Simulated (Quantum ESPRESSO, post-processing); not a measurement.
# puckered PAs, 1 layer, stepped through biaxial strain, part 2 of 2

What law, if any, do the results for puckered PAs, 1 layer follow against biaxial strain?

Quantum ESPRESSO 7.5; plane-wave DFT, PBE, GBRV ultrasoft pseudopotentials.

So far. Step 7 (Relaxing the ions, -3 %): The relaxation lowers the energy by 10 meV an atom. Step 9 (Relaxation with pw.x, 3 %): The relaxation lowers the energy by 8 meV an atom.

**10. SCF with pw.x, 3 %**

The input, m7.scf.in:

```
&control
  prefix = 'm7.scf'
  outdir = './out'
  pseudo_dir = './pseudo'
  calculation = 'scf'
  tprnfor = .true.
/
&system
  ibrav = 0
  nat = 4
  ntyp = 2
  ecutwfc = 40
  ecutrho = 200
  occupations = 'smearing'
  smearing = 'fd'
  degauss = 0.002
  nbnd = 14
/
&electrons
  conv_thr = 1e-09
  mixing_beta = 0.4
  electron_maxstep = 120
  mixing_mode = 'plain'
/
ATOMIC_SPECIES
  P   30.9738  p_pbe_v1.5.uspp.F.UPF
  As  74.9216  as_pbe_v1.uspp.F.UPF
CELL_PARAMETERS angstrom
  4.83827977103000 0.00000000000000 0.00000000000000
  0.00000000000000 3.61190664028000 0.00000000000000
  0.00000000000000 0.00000000000000 17.36000000000000
ATOMIC_POSITIONS crystal
  P   0.085240730200 0.000000000000 0.437416809000
  As  0.414759269800 0.500000000000 0.433471234900
  As  0.914759269800 0.000000000000 0.566528765100
  P   0.585240730200 0.500000000000 0.562583191000
K_POINTS automatic
  8 8 1 0 0 0
```

On the command line:

```sh
$ OMP_NUM_THREADS=1 mpirun -n 4 pw.x -nk 4 -in m7.scf.in > m7.scf.out
```

It took 35 s on 4 MPI ranks of Intel Xeon Platinum 8488C (Sapphire Rapids), shared host; peak memory 0.73 GiB; 2.3 min of CPU time.

Numbers from this step:

| Quantity | Value |
| --- | --- |
| free energy | -1517.7399 eV |
| valence top, on the run's zero | -1.789 eV |
| conduction bottom, on the run's zero | -0.6318 eV |
| gap by band count | 1.157 eV |

**11. Relaxation with pw.x, 4 %**

The input, m8.relax.in:

```
&control
  prefix = 'm8.relax'
  outdir = './out'
  pseudo_dir = './pseudo'
  nstep = 40
  forc_conv_thr = 0.0003
  calculation = 'relax'
  tstress = .true.
/
&system
  ibrav = 0
  nat = 4
  ntyp = 2
  ecutwfc = 50
  ecutrho = 250
  occupations = 'smearing'
  smearing = 'fd'
  degauss = 0.002
/
&electrons
  conv_thr = 1e-09
  mixing_beta = 0.4
  electron_maxstep = 120
  mixing_mode = 'plain'
/
&ions
/
ATOMIC_SPECIES
  P   30.9738  p_pbe_v1.5.uspp.F.UPF
  As  74.9216  as_pbe_v1.uspp.F.UPF
CELL_PARAMETERS angstrom
  4.88525336104000 0.00000000000000 0.00000000000000
  0.00000000000000 3.64697369504000 0.00000000000000
  0.00000000000000 0.00000000000000 17.36000000000000
ATOMIC_POSITIONS crystal
  P   0.079070288900 0.000000000000 0.437176000100
  As  0.420929711100 0.500000000000 0.432175109800
  As  0.920929711100 0.000000000000 0.567824890200
  P   0.579070288900 0.500000000000 0.562823999900
K_POINTS automatic
  8 8 1 0 0 0
```

On the command line:

```sh
$ OMP_NUM_THREADS=1 mpirun -n 4 pw.x -nk 4 -in m8.relax.in > m8.relax.out
```

It took 6.1 min on 4 MPI ranks; peak memory 1 GiB; 24 min of CPU time.

Relaxation path:

| step | energy less that of the first step (eV) | largest force (eV/Å) |
| --- | --- | --- |
| 1 | 0.0000 | 0.6169 |
| 2 | -0.0259 | 0.4499 |
| 3 | -0.0445 | 0.2637 |
| 4 | -0.0535 | 0.0769 |
| 5 | -0.0538 | 0.0561 |
| 6 | -0.0540 | 0.0364 |
| 7 | -0.0541 | 0.0110 |
| 8 | -0.0541 | 0.0133 |
| 9 | -0.0541 | 0.0142 |
| 10 | -0.0541 | 0.0141 |
| 11 | -0.0541 | 0.0118 |
| 12 | -0.0542 | 0.0065 |

The atoms that moved most (Å):

| atom | dx | dy | dz | length |
| --- | --- | --- | --- | --- |
| As3 | -0.040 | 0.000 | -0.029 | 0.049 |
| As2 | -0.040 | 0.000 | 0.029 | 0.049 |
| P4 | 0.040 | 0.000 | -0.008 | 0.041 |
| P1 | 0.040 | 0.000 | 0.008 | 0.041 |

Final coordinates:

```cif
data_structure
_symmetry_space_group_name_H-M 'P 1'
_symmetry_Int_Tables_number 1
_cell_length_a 4.8853
_cell_length_b 3.6470
_cell_length_c 17.3600
_cell_angle_alpha 90.000
_cell_angle_beta 90.000
_cell_angle_gamma 90.000
_cell_volume 309.29
loop_
_atom_site_label
_atom_site_type_symbol
_atom_site_fract_x
_atom_site_fract_y
_atom_site_fract_z
_atom_site_occupancy
P1 P 0.08725 0.00000 0.43762 1
As2 As 0.41275 0.50000 0.43383 1
As3 As 0.91275 0.00000 0.56617 1
P4 P 0.58725 0.50000 0.56238 1
```

The relaxation lowers the energy by 14 meV an atom.

This step gave:

* free energy: -1517.7020 eV
* Fermi energy: -1.343 eV

**12. Ground state, 4 %**

The input, m8.scf.in:

```
&control
  prefix = 'm8.scf'
  outdir = './out'
  pseudo_dir = './pseudo'
  calculation = 'scf'
  tprnfor = .true.
/
&system
  ibrav = 0
  nat = 4
  ntyp = 2
  ecutwfc = 40
  ecutrho = 200
  occupations = 'smearing'
  smearing = 'fd'
  degauss = 0.002
  nbnd = 14
/
&electrons
  conv_thr = 1e-09
  mixing_beta = 0.4
  electron_maxstep = 120
  mixing_mode = 'plain'
/
ATOMIC_SPECIES
  P   30.9738  p_pbe_v1.5.uspp.F.UPF
  As  74.9216  as_pbe_v1.uspp.F.UPF
CELL_PARAMETERS angstrom
  4.88525336104000 0.00000000000000 0.00000000000000
  0.00000000000000 3.64697369504000 0.00000000000000
  0.00000000000000 0.00000000000000 17.36000000000000
ATOMIC_POSITIONS crystal
  P   0.087245479800 0.000000000000 0.437618774900
  As  0.412754520200 0.500000000000 0.433832860700
  As  0.912754520200 0.000000000000 0.566167139300
  P   0.587245479800 0.500000000000 0.562381225100
K_POINTS automatic
  8 8 1 0 0 0
```

On the command line:

```sh
$ OMP_NUM_THREADS=1 mpirun -n 4 pw.x -nk 4 -in m8.scf.in > m8.scf.out
```

Wall time 34 s (4 MPI ranks); peak memory 0.63 GiB; 2.2 min of CPU time.

This step gave:

| Quantity | Value |
| --- | --- |
| free energy | -1517.6991 eV |
| valence top, on the run's zero | -1.875 eV |
| conduction bottom, on the run's zero | -0.7950 eV |
| gap by band count | 1.080 eV |

**13. The series side by side**

The series in one table, energies over the lowest:

| biaxial strain | energy (eV) | gap along the path (eV) | upper vacuum level over the valence top of the mesh (eV) | lower vacuum level over that top (eV) |
| --- | --- | --- | --- | --- |
| -4 % | 0.1204 | 0.4777 | 4.552 | 4.552 |
| -3 % | 0.0661 | 0.6098 | 4.679 | 4.679 |
| -2 % | 0.0285 | 0.7422 | 4.784 | 4.784 |
| -1 % | 0.0068 | 0.8195 | 4.82 | 4.82 |
| 0 % | 0.0000 | 0.921 | 4.865 | 4.865 |
| 1 % | 0.0069 | 1.019 | 4.908 | 4.908 |
| 2 % | 0.0263 | 1.114 | 4.947 | 4.947 |
| 3 % | 0.0569 | 1.142 | 4.984 | 4.984 |
| 4 % | 0.0978 | 1.053 | 5.018 | 5.018 |

**14. A check by hand**

A parabola through the energies within ±2 % has E = 68.44 eV × ε² -0.043 eV × ε; for the curvature, over A = 16.472 Å² this is 68.44 × 1/16.472 × 16.02 = 67 N/m.

**15. Summary of results**

```
(C11 + C22)/2 + C12                                                     : 67 N/m
gap along the path, at -4 % and at 4 %                                  : 0.48, 1.05 eV
upper vacuum level over the valence top of the mesh, at -4 % and at 4 % : 4.55, 5.02 eV
lower vacuum level over that top, at -4 % and at 4 %                    : 4.55, 5.02 eV
```

What this shows: The series holds 9 members; (C11 + C22)/2 + C12: 67 N/m (PBE, GBRV ultrasoft). The energy is lowest near zero strain. From -4 % to 4 % the gap along the path goes from 0.48 to 1.05 eV by way of 1.14 at 3 %. From -4 % to 4 % the upper vacuum level over the valence top of the mesh rises from 4.55 to 5.02 eV. From -4 % to 4 % the lower vacuum level over that top rises from 4.55 to 5.02 eV. Semilocal gaps are too small; the 1×1 cell can't ripple over many cells under compression as a free sheet would. No spin-orbit coupling.

[Logs are printed without paths, hosts, clocks, repeated set-up lines and the standing remarks that a program may print on its own settings, such as how far it seeks lower states.]

[Hosts, paths, dates, database ids (printed as entryN), source tags and the programs' standing remarks are cut or masked in the printed files.]

[Maps of the electrostatic potential energy from the unnamed code leave out the sawtooth potential of an applied field or a dipole correction, so their vacuum need not be flat; planar profiles and work functions include it.]
